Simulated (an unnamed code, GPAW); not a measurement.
**Cutoff, mesh and smearing for a 8-layer slab of Na(100)**

Wanted: a convergence study on the slab a 8-layer slab of Na(100).

Method: unnamed-code plane waves; slab in vacuum with a dipole correction, relaxation, in the first sound run; inputs show where later runs differ, in GPAW 26.7.0 and the unnamed code.

### Step 1. Starting point

The cell holds 8 atoms: 8 Na. Its edges and angles: a = 4.230 Å, b = 4.230 Å, c = 30.805 Å, α = 90.0°, β = 90.0°, γ = 90.0°. Vacuum lies along c.

### Step 2. Relaxing the atoms

Forces are removed first; all later runs use this geometry. The lowest 4 atoms are held at bulk positions and keep their forces.

Contents of input.yaml:

```yaml
crystal:
  lattice:
    - [4.23, 0.0, 0.0]
    - [0.0, 4.23, 0.0]
    - [0.0, 0.0, 30.805]
  atoms:
    - { symbol: Na, position: [0.5, 0.5, 0.259698101] }
    - { symbol: Na, position: [0.0, 0.0, 0.3283557864] }
    - { symbol: Na, position: [0.5, 0.5, 0.3970134718] }
    - { symbol: Na, position: [0.0, 0.0, 0.4656711573] }
    - { symbol: Na, position: [0.5, 0.5, 0.5343288427] }
    - { symbol: Na, position: [0.0, 0.0, 0.6029865282] }
    - { symbol: Na, position: [0.5, 0.5, 0.6716442136] }
    - { symbol: Na, position: [0.0, 0.0, 0.740301899] }
kpoints:
  mp_grid: { grid: [8, 8, 1] }
hamiltonian:
  xc: pbe
scf:
  occupations: { method: fermi_dirac, width: 0.1 }
efield:
  axis: 3
  dipole_correction: true
  ramp_width: 0.05
relax:
  f_tol: 0.02
  max_steps: 60
  constraints: [{ sites: [0, 1, 2, 3] }]
output:
  write_potential: true
  write_density: true
  volumetric_format: npy
```

The run is started by

```console
> dft run input.yaml --threads 4 --pin off --max-ram 8192MiB --backend cpu --events-out ev --progress --plain --runs-dir out
```

Numbers of over 12 decimals in the logs are rounded to 6 here.

Log:

```text
Engine: dft, aarch64-unknown-linux-gnu
Pseudopotentials: kind: paw
Pseudopotential: Na, paw, valence charge 9, recommended cutoff 420 eV (normal), Na.paw
Functional definition: PBE
  parameter kappa = 0.804
  parameter beta = 0.066725
  exchange = pbe_x(kappa = kappa, mu = beta*pi^2/3)
  correlation = pbe_c(beta = beta)
Crystal: 8 atoms, lattice volume = 551.191 Å³
Basis set: ecut = 420 eV, 10627 PW (Γ), exchange–correlation on 60×60×432 points (8 copies of the dense FFT grid, shifted against one another)
Bands: 44, of which v1, the nominal top of the filled ones, is band 36 counted from 1 (35 counted from 0)
Symmetry: 8 space group operations
k-points: 15 of 64
Non-local potential: Na, projectors of the file, l = 0: 3, l = 1: 2, l = 2: 1
PAW form: soft (Blöchl's): semilocal exchange-correlation on the pseudo side does not see the compensation charge
PAW one-centre angular grid: Na, 110 points (default); XC on 64 Gauss nodes
Initial density: superposition of atomic densities (neutral atoms: chi_scale 0, normalization atom), corrected by the library's trained network
Initial wavefunctions: pseudopotential atomic-orbital guess
Functional: x = pbe(κ = 0.804, μ = 0.219515), c = pbe(β = 0.066725)
SCF iter   1: F=—  HF=-11890.943249 eV  |F-HF|=—  |Δ(HF+E_count)|=         —  Δρ=1.44e-3  dr2=7.46e-1  ethr=1.77e-3  p=0.000 e·Å  D=6.90e-14 V/Å  ΔV_dip=-0.00 eV  dr2_dipole=3.48e-9  V_vac-E_F(+/−)=2.76/2.76 eV  ⟨swp⟩=11.0  Hψ=3329  notcnv=0
efield: sawtooth ramp at fractional position 0.9750 (placed from the atoms, in the widest stretch of the axis that holds none; the zero of the levels goes with the place), width 0.0500; the density the first Hamiltonian is built on has a dipole p = 0.000 e·Å; the dipole correction subtracts the counter field D = 6.90e-14 V/Å, which shifts the + side's vacuum level by -0.00 eV against the − side's; the planar-averaged density in the ramp window peaks in size at 1.4e-5 e/Å³
preconditioner: auto → LDOS  [metal: Δε(μ)=0.084 eV  Ē_g=2.872 eV  σ=0.100 eV  W_gap=0.21  n_scr=70 (ndim 8)  ℏωp=4.5 eV  f_vac=0.412  D(μ)=4.24/eV (n_scr^D=10)  β→1.0]
SCF iter   2: F=—  HF=-11890.907482 eV  |F-HF|=—  |Δ(HF+E_count)|=   3.58e-2  Δρ=3.62e-4  dr2=4.10e-3  ethr=1.04e-3  p=0.000 e·Å  D=1.83e-7 V/Å  ΔV_dip=-0.00 eV  dr2_dipole=1.96e-7  V_vac-E_F(+/−)=2.64/2.64 eV  ⟨swp⟩=2.1  Hψ=822  notcnv=0
SCF iter   3: F=—  HF=-11890.907179 eV  |F-HF|=—  |Δ(HF+E_count)|=   3.03e-4  Δρ=2.17e-4  dr2=5.82e-4  ethr=5.69e-6  p=0.000 e·Å  D=2.27e-6 V/Å  ΔV_dip=-0.00 eV  dr2_dipole=8.66e-8  V_vac-E_F(+/−)=2.66/2.66 eV  ⟨swp⟩=2.1  Hψ=1119  notcnv=0
SCF iter   4: F=—  HF=-11890.907129 eV  |F-HF|=—  |Δ(HF+E_count)|=   5.00e-5  Δρ=1.06e-4  dr2=4.50e-5  ethr=8.08e-7  p=-0.000 e·Å  D=-1.54e-6 V/Å  ΔV_dip=0.00 eV  dr2_dipole=1.04e-8  V_vac-E_F(+/−)=2.65/2.65 eV  ⟨swp⟩=2.0  Hψ=1059  notcnv=0
iter 5 did not close the SCF: its close was put off for the readings that it lacked (scf_convergence_deferred on its scf_iter line)
SCF iter   5: F=-11890.907109 eV  HF=-11890.907111 eV  |F-HF|=1.16e-6  |Δ(HF+E_count)|=   1.82e-5  Δρ=1.47e-5  dr2=4.16e-6  ethr=6.26e-8  p=-0.000 e·Å  D=-1.44e-6 V/Å  ΔV_dip=0.00 eV  dr2_dipole=1.02e-10  V_vac-E_F(+/−)=2.65/2.65 eV  ⟨swp⟩=2.0  Hψ=1193  notcnv=0
SCF iter   6: F=-11890.907111 eV  HF=-11890.907111 eV  |F-HF|=1.59e-7  |Δ(HF+E_count)|=   6.99e-7  Δρ=2.03e-6  dr2=2.23e-7  ethr=5.78e-9  p=0.000 e·Å  D=2.32e-7 V/Å  ΔV_dip=-0.00 eV  dr2_dipole=3.41e-10  V_vac-E_F(+/−)=2.65/2.65 eV  ⟨swp⟩=8.2  Hψ=4664  notcnv=0
SCF 1 converged in 6 iterations: F = -11890.907111 eV  dr2 = 2.23e-7
  greatest PAW one-centre occupation: 0.999 electrons in one spin orbital (limit 2), on the Na atom at site 0 (counted from 0), in its partial waves of l = 0
relax step   1: F+E_penalty+E_count = -11890.90711108 eV  Δ(F+E_penalty+E_count) = +0.000e0 eV  max|allowed force component| = 1.283e-2 eV/Å  Δτ_max = 0.0000 Å  (6 SCF iters, dr2 threshold 1.00e-5 eV, accepted)
Initial density: handed on by an earlier stage of this run
Initial wavefunctions: those handed on with the density
iter 1 solved again at ethr=3.04e-10 eV; its pass at ethr=3.10e-3 eV (dr2=2.19e-7 eV) is discarded
SCF iter   1: F=—  HF=-11890.907271 eV  |F-HF|=—  |Δ(HF+E_count)|=         —  Δρ=2.06e-6  dr2=2.19e-7  ethr=3.04e-10  p=0.000 e·Å  D=2.32e-7 V/Å  ΔV_dip=-0.00 eV  dr2_dipole=3.37e-10  V_vac-E_F(+/−)=2.65/2.65 eV  ⟨swp⟩=1.0  Hψ=1687  notcnv=0
efield: sawtooth ramp at fractional position 0.9750 (handed on by an earlier solve), width 0.0500; the density the first Hamiltonian is built on has a dipole p = 0.000 e·Å; the dipole correction subtracts the counter field D = 2.32e-7 V/Å, which shifts the + side's vacuum level by -0.00 eV against the − side's; the planar-averaged density in the ramp window peaks in size at 1.5e-5 e/Å³
preconditioner: auto → LDOS  [metal: Δε(μ)=0.127 eV  Ē_g=2.841 eV  σ=0.100 eV  W_gap=0.30  n_scr=70 (ndim 8)  ℏωp=4.5 eV  f_vac=0.413  D(μ)=3.74/eV (n_scr^D=10)  β→1.0]
SCF iter   2: F=—  HF=-11890.907111 eV  |F-HF|=—  |Δ(HF+E_count)|=   1.60e-4  Δρ=8.90e-7  dr2=1.39e-8  ethr=1.39e-10  p=-0.000 e·Å  D=-1.60e-7 V/Å  ΔV_dip=0.00 eV  dr2_dipole=1.51e-11  V_vac-E_F(+/−)=2.65/2.65 eV  ⟨swp⟩=6.2  Hψ=3874  notcnv=0
SCF iter   3: F=-11890.907111 eV  HF=-11890.907111 eV  |F-HF|=1.12e-9  |Δ(HF+E_count)|=   2.96e-9  Δρ=7.58e-7  dr2=2.12e-9  ethr=1.93e-11  p=0.000 e·Å  D=3.90e-8 V/Å  ΔV_dip=-0.00 eV  dr2_dipole=2.59e-11  V_vac-E_F(+/−)=2.65/2.65 eV  ⟨swp⟩=5.6  Hψ=3641  notcnv=0
SCF 2 converged in 3 iterations: F = -11890.907111 eV  dr2 = 2.12e-9
relax step   2: F+E_penalty+E_count = -11890.90711122 eV  Δ(F+E_penalty+E_count) = -1.425e-7 eV  max|allowed force component| = 1.281e-2 eV/Å  Δτ_max = 0.0000 Å  (3 SCF iters, accepted)
NSCF: frozen V_eff on 15 k-points
the band table was solved once a step of the walk had ended and its energy, with any forces and stress, was formed, with the checks that follow a solve (3015 applications of the Hamiltonian). They found nothing against the state; the energy, forces and stress were not computed again (output.eigenvalues in the input reference)
WARN: The output density's exchange-correlation potential varies sharply where the density is thin. Do not read a vacuum level from v_tot or v_xc, or from such a field of the output density. On a cell that repeats whose density bears no net charge and no dipole along the vacuum's axis use v_es (v_loc + v_h of the components); under efield.dipole_correction with no amplitude use v_es + v_field, which holds any externa [...]
SCF converged after 3 iterations
Free energy (F): -11890.907111 eV
Harris-Foulkes:  -11890.907111 eV  (|F-HF|=1.12e-9)
Internal energy: -11890.780775 eV  (E = F + TS)
E sigma→0 (E₀):  -11890.843943 eV
Entropy (-TS):   -0.126336 eV (-15.792 meV/atom)
Fermi energy:    -0.227178 eV
Dipole field:    D = -0.000004 V/Å  (p = -0.000012 e·Å, saw-weighted, corrected)
Work function:   Φ+ = 2.6504 eV   Φ− = 2.6503 eV
Levels:          The Fermi level and band energies are counted from a zero that moves with the ramp; work functions are not
--- Per-component energies (eV) ---
  E_band       = -2078.324732
  E_kinetic    = 960.189451
  E_local      = -39377.673295  (includes V_loc(G=0)·N_el)
  E_nonlocal   = 920.568705
  E_hartree    = 18065.447117
  E_xc         = -305.713144
  E_vxc        = -392.758222  (∫ρ·V_xc dr)
  E_paw        = -2105.354424  (= ΣΔE_a)
  E_vpaw       = -319.544350  (= ΣTr[D̂ρ^β])
  E_aug_tail   = -0.000252  (compensation charges beyond the density's cutoff)
  E_efield     = 0.000000  (sawtooth field / dipole correction)
  E_vefield    = 0.000000  (∫n·V_field dr)
  E_ewald      = 9951.755066
  E_smearing   = -0.126336  (= −TS)
  E_closure    = 0.000000  (closes the sum)
  Σ components = -11890.907111   (vs F -11890.907111, Δ=0.00e0)
--- Forces (eV/Å), atoms counted from 1 ---
  atom   1  Na     0.00000000     0.00000000     0.01280686
  atom   2  Na    -0.00000000     0.00000000    -0.00007694
  atom   3  Na    -0.00000000     0.00000000    -0.00982240
  atom   4  Na    -0.00000000     0.00000000    -0.00683653
  atom   5  Na    -0.00000000     0.00000000     0.00683650
  atom   6  Na     0.00000000     0.00000000     0.00982244
  atom   7  Na    -0.00000000     0.00000000     0.00007734
  atom   8  Na    -0.00000000     0.00000000    -0.01280644
  max |Σ_I F_I| component: 8.29e-7 eV/Å
--- Band table (eV; the first three rows and the last of 15) ---
  k-point 0: bands = [... 32 lower, -3.3806, -3.0543, -2.5395, -1.8437, -1.0116, -0.1179, 0.7618, 1.6139, ... 4 higher]
  k-point 1: bands = [... 32 lower, -3.2454, -2.9198, -2.4060, -1.7116, -0.8812, 0.0102, 0.8863, 1.7344, ... 4 higher]
  k-point 2: bands = [... 32 lower, -2.8418, -2.5182, -2.0075, -1.3170, -0.4918, 0.3902, 1.2225, 1.2764, ... 4 higher]
  k-point 14: bands = [... 32 lower, 0.5900, 0.5900, 0.8846, 0.8846, 1.0428, 1.0428, 1.3561, 1.3561, ... 4 higher]
--- Relaxed structure (2 steps of the walk, 2 accepted, 0 SCFs on fresh bases) ---
  F+E_penalty+E_count = -11890.90711122 eV   max|allowed force component| = 1.281e-2 eV/Å
  atoms:
    - { symbol: Na, position: [0.5, 0.5, 0.259698101] }
    - { symbol: Na, position: [0.0, 0.0, 0.3283557864] }
    - { symbol: Na, position: [0.5, 0.5, 0.397013] }
    - { symbol: Na, position: [0.0, 0.0, 0.465671] }
    - { symbol: Na, position: [0.5, 0.5, 0.5343288427] }
    - { symbol: Na, position: [0.0, 0.0, 0.602987] }
    - { symbol: Na, position: [0.5, 0.5, 0.671644] }
    - { symbol: Na, position: [0.0, 0.0, 0.740301899] }
```

Run time: 13 s. Hardware: 4 threads of Arm Neoverse V2, shared host; peak memory 0.9 GiB; 48 s of CPU time.

Hardly anything moved in the relaxation; the energy changed by under 0.2 meV an atom.

Numbers from this step:

| Quantity | Value |
| --- | --- |
| free energy | -11890.9071 eV |
| smearing term TS | 0.1263 eV |
| symmetry operations | 8 |
| upper work function | 2.650 eV |
| lower work function | 2.650 eV |
| dipole along the normal | -1.24e-5 e·Å |
| dipole field | -4.08e-6 V/Å |
| vacuum level above | 2.423 eV |
| vacuum level below | 2.423 eV |

The electrostatic potential energy of an electron (with the applied field's), less the Fermi level, planar mean oscillates, so the rows of the table below give means over windows of 2.14 Å about each position, cut where the curve ends. Its maxima inside the range that stand out by 2 % of the span (Å: eV): 9.1: 0.852, 11.1: 0.822, 13.3: 0.815, 15.4: 0.832, 17.5: 0.815, 19.7: 0.822, 21.7: 0.852. Its minima: 8.0: -3.57, 10.1: -3.43, 12.3: -3.42, 14.4: -3.41, 16.4: -3.41, 18.5: -3.42, 20.7: -3.43, 22.8: -3.57.

Electrostatic potential energy of an electron (with the applied field's), less the Fermi level, planar mean against z; means over each step:

z (Å), electrostatic potential energy of an electron (with the applied field's), less the Fermi level, planar mean (eV) and a bar from the least value:
```
     1.07       2.65 ##############################
     3.21       2.65 ##############################
     5.35       2.50 #############################
     7.49      -0.53 ###
     9.63      -0.86 
    11.77      -0.87 
    13.91      -0.89 
    16.05      -0.88 
    18.19      -0.87 
    20.33      -0.86 
    22.47      -0.90 
    24.61       2.07 #########################
    26.75       2.64 ##############################
    28.89       2.65 ##############################
```

The valence density, planar mean oscillates, so the rows of the table below give means over windows of 2.14 Å about each position, cut where the curve ends. Its maxima inside the range that stand out by 2 % of the span (Å: e/Å³): 8.0: 0.649, 10.1: 0.653, 12.3: 0.649, 14.4: 0.640, 16.4: 0.640, 18.5: 0.649, 20.7: 0.653, 22.8: 0.649. Its minima: 9.0: 0.0360, 11.1: 0.0340, 13.3: 0.0339, 15.4: 0.0343, 17.5: 0.0339, 19.7: 0.0340, 21.8: 0.0360.

Table of valence density, planar mean by z; means over each step:

```csv
z (Å),"valence density, planar mean (e/Å³)"
3.21,6.1e-5
5.35,0.00218
7.49,0.220
9.63,0.237
11.77,0.236
13.91,0.236
16.05,0.236
18.19,0.236
20.33,0.236
22.47,0.233
24.61,0.00821
26.75,2.7e-4
28.89,5.8e-6
```

The atoms hardly moved: the energy changed by under 0.1 meV.

### Step 3. The slab's potential

With the geometry fixed, the planar mean of the potential gives the vacuum level on each side.

This step: GPAW, PAW setups; slab in vacuum (GPAW 26.7.0).

Contents of run.py:

```python
import json
import numpy as np
from ase import Atoms
from gpaw import GPAW, PW

slab = Atoms(
    ['Na', 'Na', 'Na', 'Na', 'Na', 'Na', 'Na', 'Na'],
    positions=[
        [2.11500, 2.11500, 8.00000],
        [0.00000, 0.00000, 10.11500],
        [2.11500, 2.11500, 12.23000],
        [0.00000, 0.00000, 14.34500],
        [2.11500, 2.11500, 16.46000],
        [0.00000, 0.00000, 18.57500],
        [2.11500, 2.11500, 20.69000],
        [0.00000, 0.00000, 22.80500]],
    cell=[[4.23, 0.0, 0.0], [0.0, 4.23, 0.0], [0.0, 0.0, 30.805]],
    pbc=[True, True, False])

slab.calc = GPAW(mode=PW(400), xc='PBE', kpts={'size': (8, 8, 1), 'gamma': True},
                 occupations={'name': 'fermi-dirac', 'width': 0.1}, nbands='160%',
                 convergence={'density': 1e-05}, maxiter=200,
                 poissonsolver={'dipolelayer': 'xy'},
                 symmetry={'tolerance': 1e-3}, txt='slab.txt')
result = {}
energy = slab.get_potential_energy()
fermi = slab.calc.get_fermi_level()
v = slab.calc.get_electrostatic_potential().mean((0, 1)) - fermi
n = slab.calc.get_pseudo_density().mean((0, 1))
L = slab.cell[2, 2]
z = np.arange(len(v)) * L / len(v)
low, high = slab.positions[:, 2].min(), slab.positions[:, 2].max()
below, above = np.interp([low - 5.8, high + 5.8], z, v)
slopes = [np.interp(x, z, np.gradient(v, z)) for x in (low - 5.8, high + 5.8)]
eps = np.array([[slab.calc.get_eigenvalues(k, s) for k in range(len(slab.calc.get_ibz_k_points()))]
                for s in range(slab.calc.get_number_of_spins())]) - fermi
top, bottom = eps[eps < 0].max(), eps[eps > 0].min()
dipole = slab.get_dipole_moment()[2]
print(f'energy {energy:.4f} eV, Fermi level {fermi:.4f} eV, dipole {dipole:.5f} e A')
print(f'potential 5.8 A off the faces, from the Fermi level: lower {below:.4f} eV, upper {above:.4f} eV')
print(f'slope of the potential there: lower {slopes[0]:.5f}, upper {slopes[1]:.5f} eV/A')
print(f'nearest levels on the mesh: {top:.4f} and {bottom:.4f} eV')
print('magnetic moment', round(slab.get_magnetic_moment(), 3))
result.update(energy=energy, fermi=fermi, dipole=dipole, below=below, above=above, slopes=slopes, edges=[top, bottom],
              z=z.tolist(), v=v.tolist(), n=n.tolist(), positions=slab.positions.tolist(),
              forces=slab.get_forces(apply_constraint=False).tolist(), moments=slab.get_magnetic_moments().tolist())
json.dump(result, open('result.json', 'w'))
```

The run is started by

```console
> OMP_NUM_THREADS=1 OPENBLAS_NUM_THREADS=1 python run.py
```

Log:

```text
energy -10.0943 eV, Fermi level -1.0157 eV, dipole -0.00025 e A
potential 5.8 A off the faces, from the Fermi level: lower 2.6497 eV, upper 2.6498 eV
slope of the potential there: lower -0.00055, upper 0.00055 eV/A
nearest levels on the mesh: -0.0863 and 0.0405 eV
magnetic moment 0.0
```

Numbers from this step:

```
dipole along the normal                    : -2.53e-4 e·Å
levels nearest the Fermi level on the mesh : -0.08631, 0.04049 eV from the Fermi level
```

The electrostatic potential energy of an electron (without an applied field's), less the Fermi level, planar mean oscillates, so the rows of the table below give means over windows of 2.14 Å about each position, cut where the curve ends. Its maxima inside the range that stand out by 2 % of the span (Å: eV): 9.1: 0.856, 11.1: 0.817, 13.3: 0.810, 15.4: 0.827, 17.5: 0.810, 19.7: 0.817, 21.7: 0.856. Its minima: 8.0: -1.75, 10.2: -1.60, 12.2: -1.61, 14.3: -1.65, 16.5: -1.65, 18.6: -1.61, 20.6: -1.60, 22.8: -1.75.

The electrostatic potential energy of an electron (without an applied field's), less the Fermi level, planar mean by z; means over each step:

```csv
z (Å),"electrostatic potential energy of an electron (without an applied field's), less the Fermi level, planar mean (eV)"
1.07,2.65
3.21,2.65
5.35,2.50
7.49,0.0922
9.63,-0.219
11.77,-0.233
13.91,-0.254
16.05,-0.248
18.19,-0.236
20.33,-0.221
22.47,-0.264
24.61,2.07
26.75,2.63
28.89,2.65
```

The pseudo valence density, planar mean oscillates, so the rows of the table below give means over windows of 2.14 Å about each position, cut where the curve ends. Its maxima inside the range that stand out by 2 % of the span (Å: e/Å³): 7.9: 0.467, 10.1: 0.482, 12.2: 0.490, 14.3: 0.493, 16.5: 0.493, 18.6: 0.490, 20.8: 0.482, 22.9: 0.467. Its minima: 9.0: 0.0362, 11.1: 0.0342, 13.3: 0.0341, 15.4: 0.0345, 17.5: 0.0341, 19.7: 0.0342, 21.8: 0.0362.

The pseudo valence density, planar mean by z; means over each step:

```csv
z (Å),"pseudo valence density, planar mean (e/Å³)"
1.07,1.3e-6
3.21,6.2e-5
5.35,0.00219
7.49,0.168
9.63,0.184
11.77,0.184
13.91,0.184
16.05,0.184
18.19,0.184
20.33,0.184
22.47,0.181
24.61,0.00843
26.75,2.7e-4
28.89,5.9e-6
```

The potential is flat to 5.5e-4 eV/Å where it is read, so the vacuum is wide enough. The geometry is the other program's minimum; here the largest force on a free atom is 0.011 eV/Å.

### Step 4. Cutoff 200

The cutoff limits how sharply the smooth valence waves can vary, which tells mostly near the atoms.

run.py: that of step 3 with these lines changed.

```diff
@@ -19,3 +19,3 @@
 
-slab.calc = GPAW(mode=PW(400), xc='PBE', kpts={'size': (8, 8, 1), 'gamma': True},
+slab.calc = GPAW(mode=PW(200), xc='PBE', kpts={'size': (8, 8, 1), 'gamma': True},
                  occupations={'name': 'fermi-dirac', 'width': 0.1}, nbands='160%',
```

Log:

```text
energy -9.0285 eV, Fermi level -1.0158 eV, dipole -0.00022 e A
potential 5.8 A off the faces, from the Fermi level: lower 2.6525 eV, upper 2.6523 eV
slope of the potential there: lower -0.00060, upper 0.00060 eV/A
nearest levels on the mesh: -0.0863 and 0.0405 eV
magnetic moment 0.0
```

The run finished. A setting was moved off its sound value on purpose, so it serves as a test and not as the result.

The fault put into the input: a cutoff under that of the base run: the energy of the cell lies 1.1 eV from the base value (ecut = 200).

The two runs compared:

```csv
quantity,this run,sound run,difference
upper work function (eV),2.6523,2.6498,0.00248
lower work function (eV),2.6525,2.6497,0.00281
```

### Step 5. Cutoff 300

The cutoff limits how sharply the smooth valence waves can vary, which tells mostly near the atoms.

run.py: that of step 4 with these lines changed.

```diff
@@ -19,3 +19,3 @@
 
-slab.calc = GPAW(mode=PW(200), xc='PBE', kpts={'size': (8, 8, 1), 'gamma': True},
+slab.calc = GPAW(mode=PW(300), xc='PBE', kpts={'size': (8, 8, 1), 'gamma': True},
                  occupations={'name': 'fermi-dirac', 'width': 0.1}, nbands='160%',
```

Log:

```text
energy -9.9511 eV, Fermi level -1.0163 eV, dipole -0.00026 e A
potential 5.8 A off the faces, from the Fermi level: lower 2.6515 eV, upper 2.6517 eV
slope of the potential there: lower -0.00057, upper 0.00057 eV/A
nearest levels on the mesh: -0.0862 and 0.0406 eV
magnetic moment 0.0
```

The run finished. A setting was moved off its sound value on purpose, so it serves as a test and not as the result.

The fault put into the input: a cutoff under that of the base run: the energy of the cell lies 0.14 eV from the base value (ecut = 300).

The two runs compared:

```csv
quantity,this run,sound run,difference
upper work function (eV),2.6517,2.6498,0.00189
lower work function (eV),2.6515,2.6497,0.00182
```

(Continued in part 2 of 2.)

[Logs are printed without paths, hosts, clocks, repeated set-up lines and the standing remarks that a program may print on its own settings, such as how far it seeks lower states.]

[Hosts, paths, dates, database ids (printed as entryN), source tags and the programs' standing remarks are cut or masked in the printed files.]
